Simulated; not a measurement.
## TeMoS (2H monolayer): band gap by G0W0 on PBE

Wanted: the fundamental gap of TeMoS (2H monolayer) with a many-body correction, and what it costs.

Calculated with an electronic-structure code; PBE, then G0W0 on it, plane waves, PAW.

## 1. Set-up

The cell holds 3 atoms: 1 Mo, 1 S and 1 Te. Cell: a = 3.367 Å, b = 3.367 Å, c = 34.000 Å, α = 90.0°, β = 90.0°, γ = 120.0°. Vacuum lies along c.

The start is a generated structure, not a measured one. At the settings of the band run the largest force is still 0.12 eV/Å. Spin-orbit coupling is left out unless a step names it. The Coulomb interaction is cut off across the vacuum.

## 2. Relaxation

Gaps follow bond lengths, so the structure is brought to rest first.

This step: DFT, PBE-D3(BJ), plane waves, PAW; PAW set soft_1.

The input, input.yaml:

```yaml
crystal:
  lattice:
    - [3.3675, 0.0, 0.0]
    - [-1.68375, 2.9163405472, 0.0]
    - [0.0, 0.0, 34.0]
  atoms:
    - { symbol: Mo, position: [0.3333333333, 0.6666666667, 0.5] }
    - { symbol: S, position: [0.6666666667, 0.3333333333, 0.5497058823] }
    - { symbol: Te, position: [0.6666666667, 0.3333333333, 0.4502941177] }
  periodic: [true, true, false]
kpoints:
  mp_grid: { grid: [9, 9, 1] }
hamiltonian:
  xc: pbe
  dispersion: d3bj
  pseudopotentials: { kind: paw, paw: { folder: soft_1 } }
scf:
  occupations: { method: fermi_dirac, width: 0.02 }
relax:
  f_tol: 0.01
  max_steps: 100
  cell: {}
output:
  write_density: true
  write_potential: true
  elf: true
  volumetric_format: npy
```

Started as:

```console
dft run input.yaml --threads 8 --pin off --max-ram 17510MiB --backend cpu --events-out ev --progress --plain --runs-dir out
```

Numbers of over 12 decimals in the logs are rounded to 6 here.

What it wrote:

```text
Engine: dft, aarch64-unknown-linux-gnu
Pseudopotentials: kind: paw
Pseudopotential: Mo, paw, valence charge 14, recommended cutoff 420 eV (normal), soft_1/Mo.paw
Pseudopotential: S, paw, valence charge 6, recommended cutoff 420 eV (normal), soft_1/S.paw
Pseudopotential: Te, paw, valence charge 16, recommended cutoff 420 eV (normal), soft_1/Te.paw
Functional definition: PBE
  parameter kappa = 0.804
  parameter beta = 0.066725
  exchange = pbe_x(kappa = kappa, mu = beta*pi^2/3)
  correlation = pbe_c(beta = beta)
Crystal: 3 atoms, lattice volume = 333.906 Å³
Basis set: ecut = 420 eV, 6581 PW (Γ), exchange–correlation on 48×48×480 points (8 copies of the dense FFT grid, shifted against one another)
Bands: 22, of which v1, the nominal top of the filled ones, is band 18 counted from 1 (17 counted from 0)
Symmetry: 6 space group operations
Space group: P3m1 (ITA 156), of the structure as read, at distance tolerance 6.9e-5 Å
k-points: 12 of 81 (time reversal used)
Non-local potential: Mo, projectors of the file, l = 0: 3, l = 1: 2, l = 2: 2, l = 3: 1
Non-local potential: S, projectors of the file, l = 0: 2, l = 1: 2, l = 2: 1
Non-local potential: Te, projectors of the file, l = 0: 2, l = 1: 2, l = 2: 2, l = 3: 1
PAW form: soft (Blöchl's): semilocal exchange-correlation on the pseudo side does not see the compensation charge
PAW one-centre angular grid: Mo, 590 points (default); XC on 64 Gauss nodes
PAW one-centre angular grid: S, 110 points (default); XC on 64 Gauss nodes
PAW one-centre angular grid: Te, 590 points (default); XC on 64 Gauss nodes
Initial density: superposition of atomic densities (neutral atoms: chi_scale 0, normalization atom)
Initial wavefunctions: pseudopotential atomic-orbital guess
Functional: x = pbe(κ = 0.804, μ = 0.219515), c = pbe(β = 0.066725)
SCF iter   1: F=—  HF=-12841.251283 eV  |F-HF|=—  |Δ(HF+E_count)|=         —  Δρ=3.01e-2  dr2=5.52e0  ethr=3.10e-3  ⟨swp⟩=19.2  Hψ=2534  notcnv=0
preconditioner: auto → Resta (q_TF=auto, 1.882 Å⁻¹)  ε∞=2.2  [insulator: Δε(μ)=1.406 eV  Ē_g=7.862 eV  σ=0.020 eV  W_gap=1.00  n_scr=20 (ndim 8)  ℏωp=8.6 eV  f_vac=0.775  D(μ)=0.00/eV (n_scr^D=0)  ε∞_Penn≈2.2  vacuum switching on, ρ_ref=4.5e-3 e/Å³]
SCF iter   2: F=—  HF=-12841.585161 eV  |F-HF|=—  |Δ(HF+E_count)|=   3.34e-1  Δρ=3.18e-2  dr2=1.61e1  ethr=3.10e-3  ⟨swp⟩=4.9  Hψ=833  notcnv=0  recentre
SCF iter   3: F=—  HF=-12840.427909 eV  |F-HF|=—  |Δ(HF+E_count)|=    1.16e0  Δρ=1.48e-2  dr2=1.55e0  ethr=3.10e-3  ⟨swp⟩=5.0  Hψ=743  notcnv=0
SCF iter   4: F=—  HF=-12840.214790 eV  |F-HF|=—  |Δ(HF+E_count)|=   2.13e-1  Δρ=4.78e-3  dr2=2.32e-1  ethr=3.10e-3  ⟨swp⟩=4.1  Hψ=532  notcnv=0
SCF iter   5: F=—  HF=-12840.196209 eV  |F-HF|=—  |Δ(HF+E_count)|=   1.86e-2  Δρ=2.41e-3  dr2=1.83e-2  ethr=6.44e-4  ⟨swp⟩=3.3  Hψ=503  notcnv=0
SCF iter   6: F=—  HF=-12840.195422 eV  |F-HF|=—  |Δ(HF+E_count)|=   7.87e-4  Δρ=6.86e-4  dr2=2.65e-3  ethr=5.07e-5  ⟨swp⟩=3.8  Hψ=641  notcnv=0
SCF iter   7: F=—  HF=-12840.195317 eV  |F-HF|=—  |Δ(HF+E_count)|=   1.05e-4  Δρ=2.21e-4  dr2=2.32e-4  ethr=7.35e-6  ⟨swp⟩=3.3  Hψ=580  notcnv=0
SCF iter   8: F=—  HF=-12840.195299 eV  |F-HF|=—  |Δ(HF+E_count)|=   1.85e-5  Δρ=8.42e-5  dr2=3.41e-5  ethr=6.44e-7  ⟨swp⟩=3.9  Hψ=622  notcnv=0
SCF iter   9: F=—  HF=-12840.195261 eV  |F-HF|=—  |Δ(HF+E_count)|=   3.80e-5  Δρ=1.58e-5  dr2=1.33e-6  ethr=9.47e-8  ⟨swp⟩=3.2  Hψ=459  notcnv=0
SCF iter  10: F=—  HF=-12840.195261 eV  |F-HF|=—  |Δ(HF+E_count)|=   2.82e-7  Δρ=6.04e-6  dr2=2.85e-7  ethr=3.68e-9  ⟨swp⟩=3.0  Hψ=536  notcnv=0
SCF iter  11: F=-12840.195261 eV  HF=-12840.195261 eV  |F-HF|=1.39e-8  |Δ(HF+E_count)|=   2.67e-9  Δρ=1.39e-6  dr2=1.55e-8  ethr=2.78e-10  ⟨swp⟩=15.4  Hψ=2504  notcnv=0
SCF 1 converged in 11 iterations: F = -12840.195261 eV  dr2 = 1.55e-8
  greatest PAW one-centre occupation: 0.999 electrons in one spin orbital (limit 2), on the Mo atom at site 0 (counted from 0), in its partial waves of l = 0
relax step   1: F+E_penalty+E_count = -12840.19526086 eV  Δ(F+E_penalty+E_count) = +0.000e0 eV  max|allowed force component| = 5.343e0 eV/Å  Δτ_max = 0.0000 Å  P = +0.395 N/m  Ω = 333.906 Å³  fix = [c, alpha, beta]  reactions: c +0.000 N/m  (11 SCF iters, dr2 threshold 1.00e-7 eV, accepted)
[...]
relax step   2: F+E_penalty+E_count = -12840.68607381 eV  Δ(F+E_penalty+E_count) = -4.908e-1 eV  max|allowed force component| = 1.577e0 eV/Å  Δτ_max = 0.1950 Å  P = -2.191 N/m  Ω = 333.956 Å³  energy of the carried Pulay correction = -1.799e-6 eV  fix = [c, alpha, beta]  reactions: c -0.000 N/m  (10 SCF iters, dr2 threshold 3.00e-7 eV, accepted)
[...]
relax step   3: F+E_penalty+E_count = -12840.76389976 eV  Δ(F+E_penalty+E_count) = -7.783e-2 eV  max|allowed force component| = 3.827e-1 eV/Å  Δτ_max = 0.0426 Å  P = -0.900 N/m  Ω = 327.619 Å³  energy of the carried Pulay correction = +2.302e-4 eV  fix = [c, alpha, beta]  reactions: c -0.000 N/m  (8 SCF iters, dr2 threshold 3.00e-7 eV, accepted)
[...]
relax step   4: F+E_penalty+E_count = -12840.76985722 eV  Δ(F+E_penalty+E_count) = -5.957e-3 eV  max|allowed force component| = 1.554e-1 eV/Å  Δτ_max = 0.0290 Å  P = +0.213 N/m  Ω = 326.189 Å³  energy of the carried Pulay correction = +2.832e-4 eV  fix = [c, alpha, beta]  reactions: c +0.000 N/m  (8 SCF iters, dr2 threshold 3.00e-7 eV, accepted)
[...]
relax step   5: F+E_penalty+E_count = -12840.77092845 eV  Δ(F+E_penalty+E_count) = -1.071e-3 eV  max|allowed force component| = 7.547e-3 eV/Å  Δτ_max = 0.0102 Å  P = +0.008 N/m  Ω = 325.878 Å³  energy of the carried Pulay correction = +2.948e-4 eV  fix = [c, alpha, beta]  reactions: c +0.000 N/m  (6 SCF iters, dr2 threshold 3.00e-7 eV, accepted)
[...]
relax step   6: F+E_penalty+E_count = -12840.77063354 eV  Δ(F+E_penalty+E_count) = +2.949e-4 eV  max|allowed force component| = 7.247e-3 eV/Å  Δτ_max = 0.0000 Å  P = +0.009 N/m  Ω = 325.878 Å³  fix = [c, alpha, beta]  reactions: c +0.000 N/m  stress off target by 9.13e-3 N/m on what of the cell is left free  SCF on the basis re-selected at this cell (its energy is not comparable with the rows above)  (9 SCF iters)
basis re-selected at this cell: Δ(F+E_penalty+E_count) = +2.949e-4 eV, ΔP = +0.001 N/m vs the last step (what re-selecting the basis moved, of the pressure what is left beyond the Pulay correction that the steps carried, after the strain that the cell walked since its last selection, with what the two solves' SCF thresholds leave and, on support functions, any second-order correction that the steps lacked; it is no m [...]
WARN: The input density's exchange-correlation potential varies sharply where the density is thin. Do not read a vacuum level from v_tot or v_xc, or from such a field of the output density. On a cell that repeats whose density bears no net charge and no dipole along the vacuum's axis use v_es (v_loc + v_h of the components); under efield.dipole_correction with no amplitude use v_es + v_field, which holds any external [...]
SCF converged after 9 iterations
Free energy (F): -12840.770634 eV
Harris-Foulkes:  -12840.770634 eV  (|F-HF|=4.37e-11)
Internal energy: -12840.770634 eV  (E = F + TS)
E sigma→0 (E₀):  -12840.770634 eV
Fermi energy:    -4.577823 eV
--- Per-component energies (eV) ---
  E_band       = -973.711992
  E_kinetic    = 701.010153
  E_local      = -87217.976485  (includes V_loc(G=0)·N_el)
  E_nonlocal   = 249.828181
  E_hartree    = 43132.281444
  E_xc         = -387.704234
  E_vxc        = -404.548286  (∫ρ·V_xc dr)
  E_paw        = -8492.452978  (= ΣΔE_a)
  E_vpaw       = -566.588735  (= ΣTr[D̂ρ^β])
  E_aug_tail   = 0.000137  (compensation charges beyond the density's cutoff)
  E_ewald      = 39175.325868
  E_disp       = -1.082720  (pairwise vdW)
  E_smearing   = -0.000000  (= −TS)
  E_closure    = -0.000000  (closes the sum)
  Σ components = -12840.770634   (vs F -12840.770634, Δ=0.00e0)
--- Forces (eV/Å), atoms counted from 1 ---
  atom   1  Mo     0.00000000    -0.00000000    -0.00179388
  atom   2  S      0.00000000     0.00000000    -0.00545358
  atom   3  Te     0.00000000     0.00000000     0.00724701
  max |Σ_I F_I| component: 4.50e-7 eV/Å
--- 2D stress c σ (N/m, compression-positive) ---
        0.009133       0.000000      -0.000000
        0.000000       0.009133      -0.000000
       -0.000000      -0.000000       0.000000
  P = ½ c Tr σ = 0.0091 N/m
--- Band table (eV; the first three rows and the last of 12) ---
  k-point 0: bands = [... 14 lower, -7.7581, -6.0837, -6.0837, -5.1644, -2.5543, -2.5543, -1.4222, -1.4222]
  k-point 1: bands = [... 14 lower, -7.5795, -6.3514, -6.2201, -5.2214, -2.7749, -2.4898 (-2.4898°), -2.4298, -1.6349]
  k-point 2: bands = [... 14 lower, -7.7534, -6.9015, -6.2851, -5.6545, -3.6542, -2.8172, -2.5872, -1.6054]
  k-point 11: bands = [... 14 lower, -8.5802, -8.3228, -7.2641, -5.4858, -3.9715, -3.0126, -2.2496, -0.8915]
  ° read free of the cell's end (the report's vacuum.weakly_bound_levels)
--- Relaxed structure (5 steps of the walk, 5 accepted, 1 SCFs on fresh bases) ---
  F+E_penalty+E_count = -12840.77063354 eV   max|allowed force component| = 7.247e-3 eV/Å   (the final SCF, on the basis selected at the relaxed cell)
  cell:  # Å, volume = 325.8776 Å³
    - [3.326768, 0, 0]
    - [-1.663384, 2.881065, 0]
    - [0, 0, 34.0]
  atoms:
    - { symbol: Mo, position: [0.333333, 0.666667, 0.504237] }
    - { symbol: S, position: [0.666667, 0.333333, 0.547745] }
    - { symbol: Te, position: [0.666667, 0.333333, 0.448018] }
```

The job ended after 17 s (8 threads of Arm Neoverse N1, shared host; peak memory 0.8 GiB).

Step by step:

```csv
step,energy less that of the first step (eV),largest force component (eV/Å),volume (Å³)
1,0.0000,5.3428,333.91
2,-0.4908,1.5768,333.96
3,-0.5686,0.3827,327.62
4,-0.5746,0.1554,326.19
5,-0.5757,0.0075,325.88
6*,-0.5754,0.0072,325.88
```

Relaxation steps marked * repeat the geometry before them on a plane-wave basis chosen anew for their cell, so energy and pressure can jump there.

Forces are held to the 6 operations that the run works with; a distortion that breaks them can't arise in this run.

```csv
cell as run,before,after,change
a (Å),3.367,3.327,-1.2 %
b (Å),3.367,3.327,-1.2 %
```

The atoms that moved most (Å, along periodic axes as changes of fractional coordinates times the final cell, across vacuum about the mean position):

```csv
atom,dx,dy,dz,length
Mo1,0.000,0.000,0.144,0.144
Te3,0.000,0.000,-0.077,0.077
S2,0.000,0.000,-0.067,0.067
```

The relaxed structure:

```cif
data_structure
_symmetry_space_group_name_H-M 'P 1'
_symmetry_Int_Tables_number 1
_cell_length_a 3.3268
_cell_length_b 3.3268
_cell_length_c 34.0000
_cell_angle_alpha 90.000
_cell_angle_beta 90.000
_cell_angle_gamma 120.000
_cell_volume 325.88
loop_
_atom_site_label
_atom_site_type_symbol
_atom_site_fract_x
_atom_site_fract_y
_atom_site_fract_z
_atom_site_occupancy
Mo1 Mo 0.33333 0.66667 0.50424 1
S2 S 0.66667 0.33333 0.54775 1
Te3 Te 0.66667 0.33333 0.44802 1
```

## 3. Bands along the symmetry lines

The cheap functional maps the bands first; the places of the edges decide which points the dearer methods must see.

This step: DFT, PBE, plane waves, PAW; PAW set soft_1.

The cell differs from the one that the last finished run ended in (c 34.000 → 30.000 Å).

The input, input.yaml:

```yaml
crystal:
  lattice:
    - [3.3267677371, 0.0, 0.0]
    - [-1.6633838686, 2.8810653728, 0.0]
    - [0.0, 0.0, 30.0]
  atoms:
    - { symbol: Mo, position: [0.3333333333, 0.6666666667, 0.5072025434] }
    - { symbol: S, position: [0.6666666667, 0.3333333333, 0.5565121321] }
    - { symbol: Te, position: [0.6666666667, 0.3333333333, 0.4434878679] }
  periodic: [true, true, false]
kpoints:
  mp_grid: { grid: [6, 6, 1] }
  band_path:
    path:
      - [0, 0, 0]
      - [0.5, 0, 0]
      - [0.3333333333333, 0.3333333333333, 0]
      - [0, 0, 0]
    npoints: 10
hamiltonian:
  xc: pbe
  pseudopotentials: { kind: paw, paw: { folder: soft_1 } }
scf:
  occupations: { method: fermi_dirac, width: 0.02 }
  n_extra_bands: 5
output:
  eigenvalues: true
  forces: true
  stress: true
  write_density: true
  write_potential: true
  elf: true
  volumetric_format: npy
```

What it wrote:

```text
[...]
Crystal: 3 atoms, lattice volume = 287.539 Å³
Basis set: ecut = 420 eV, 5705 PW (Γ), exchange–correlation on 48×48×432 points (8 copies of the dense FFT grid, shifted against one another)
Bands: 23, of which v1, the nominal top of the filled ones, is band 18 counted from 1 (17 counted from 0)
Symmetry: 6 space group operations
[...]
k-points: 7 of 36 (time reversal used)
[...]
SCF iter   1: F=—  HF=-12840.833526 eV  |F-HF|=—  |Δ(HF+E_count)|=         —  Δρ=3.16e-2  dr2=5.44e0  ethr=3.10e-3  ⟨swp⟩=18.3  Hψ=1573  notcnv=0
[...]
SCF iter  11: F=-12839.687129 eV  HF=-12839.687129 eV  |F-HF|=2.28e-8  |Δ(HF+E_count)|=   5.18e-8  Δρ=3.05e-6  dr2=3.51e-8  ethr=2.78e-10  ⟨swp⟩=29.3  Hψ=1898  notcnv=0
SCF 1 converged in 11 iterations: F = -12839.687129 eV  dr2 = 3.51e-8
[...]
NSCF: frozen V_eff on 31 k-points
SCF converged after 11 iterations
Free energy (F): -12839.687129 eV
[...]
Internal energy: -12839.687129 eV  (E = F + TS)
E sigma→0 (E₀):  -12839.687129 eV
Fermi energy:    -4.587463 eV
[...]
--- Forces (eV/Å), atoms counted from 1 ---
  atom   1  Mo     0.00000000    -0.00000000     0.01735827
  atom   2  S      0.00000000     0.00000000     0.10744048
  atom   3  Te    -0.00000000     0.00000000    -0.12479212
  max |Σ_I F_I| component: 6.63e-6 eV/Å
--- 2D stress c σ (N/m, compression-positive) ---
        1.875256       0.000000       0.000000
        0.000000       1.875256       0.000000
        0.000000       0.000000       0.000000
  P = ½ c Tr σ = 1.8753 N/m
--- Band table (eV; the first three rows and the last of 7) ---
  k-point 0: bands = [... 14 lower, -7.7581, -6.0838, -6.0838, -5.1650, -2.5543 (-2.5543°), -2.5543 (-2.5543°), -1.4222, -1.4222, ... 1 higher]
  k-point 1: bands = [... 14 lower, -7.6786, -6.6325, -6.2976, -5.3851, -3.2158, -2.7010, -2.5839, -1.6844, ... 1 higher]
  k-point 2: bands = [... 14 lower, -7.9680, -7.1850, -6.0797, -5.9947, -3.7674, -3.2643, -2.1288, -1.4131, ... 1 higher]
  k-point 6: bands = [... 14 lower, -8.5798, -8.3232, -7.2642, -5.4851, -3.9721, -3.0128, -2.2489, -0.8917, ... 1 higher]
  ° read free of the cell's end (the report's vacuum.weakly_bound_levels)
```

It took 4.5 s on 8 threads; peak memory 0.68 GiB; 30 s of CPU time.

The column dr2 measures how far the density is from self-consistency, as an energy; F and HF (Harris–Foulkes) agree once it is small.

This step gave:

| Item | Value |
| --- | --- |
| filled bands | 18 |
| gap | 1.165 eV |
| valence top at | Γ |
| conduction bottom at | k = (0.200, 0.200, 0.000) |
| least direct gap | 1.513 eV |
| cell height | 30 Å |
| thickness between outer atoms | 3.391 Å |
| ionisation potential (top face) | 5.910 eV |
| electron affinity (top face) | 4.745 eV |

The gap is indirect, with the least direct gap 0.35 eV higher.

The electronic bands at the labelled points (eV, zero at the top of the highest nominally filled band):

```csv
point,band 15,band 16,band 17,band 18,band 19,band 20,band 21,band 22
Γ,-2.59,-0.92,-0.92,0.00,2.61,2.61,3.74,3.74
halfway,-2.63,-1.84,-1.07,-0.63,1.40,2.22,2.68,3.61
M,-3.02,-2.07,-0.76,-0.53,1.73,1.82,3.21,3.83
halfway,-3.18,-2.39,-2.00,-0.35,1.48,2.21,2.86,3.61
K,-3.41,-3.16,-2.10,-0.32,1.19,2.15,2.92,4.27
halfway,-3.04,-1.75,-1.58,-0.44,1.20,1.96,2.47,3.59
Γ,-2.59,-0.92,-0.92,0.00,2.61,2.61,3.74,3.74
```

Valence density in the ca plane at fractional y = 0.333, with atoms of S and Te within 0.2 Å of it. It is the smooth field of the valence electrons, not physical close to the nuclei.

Ten steps, logarithmic in the rise over the least value, from '0' (0 e/Å³) to '9' (15 e/Å³), each cell a mean:
```
00000000000000001234432222233332100000000000
00000000000000012368853212344443100000000000
00000000000000012489963212343343200000000000
00000000000000012479963212344343100000000000
00000000000000001356643222344432100000000000
00000000000000001223332222233321000000000000
00000000000000000112222233221110000000000000
00000000000000000111112233221100000000000000
00000000000000000122222223222211000000000000
```
Columns run along c (16.0 Å, from fractional 0.21 to 0.74 of the cell), rows up along a (3.3 Å). Atoms in or near the plane, at fractional coordinates: S at (0.56, 0.67), Te at (0.44, 0.67).

Electrostatic potential energy in the ca plane at fractional y = 0.333, with atoms of S and Te within 0.2 Å of it. With pseudopotentials it is smooth inside the atoms' cores, unlike the true potential.

Values in eV, 5 rows by 16 columns, each cell a mean:
```
 -1  -1  -1  -1 -10 -30 -18  -6 -20 -19   0   1   1   1   1   1
 -1  -1  -1  -1 -18  -6 -24  -5 -33 -32  -1   1   1   1   1   1
 -1  -1  -1  -1 -11 -30 -18  -6 -21 -20   0   1   1   1   1   1
 -1  -1  -1  -1  -3  -9  -8 -16  -7  -2   0   1   1   1   1   1
 -1  -1  -1  -1  -3  -8  -7 -16  -6  -2   0   1   1   1   1   1
```
Columns run along c (16.0 Å, from fractional 0.27 to 0.80 of the cell; values clipped at the 3rd and 97th percentile), rows up along a (3.3 Å). Atoms in or near the plane, at fractional coordinates: S at (0.56, 0.67), Te at (0.44, 0.67).

(Continued in part 2 of 2.)

[Paths, hosts, dates, memory and timing lines, banners, echoed tables and standing remarks are left out of the program output.]

[Logs are printed without paths, hosts, clocks, repeated set-up lines and the standing remarks that a program may print on its own settings, such as how far it seeks lower states.]

[Runs of the session that timed out or met a known fault of the program may be left out.]

[Cells called generated may have been cut or substituted from an entry of the Crystallography Open Database or the Materials Project.]

[Hosts, paths, dates, database ids (printed as entryN), source tags and the programs' standing remarks are cut or masked in the printed files.]
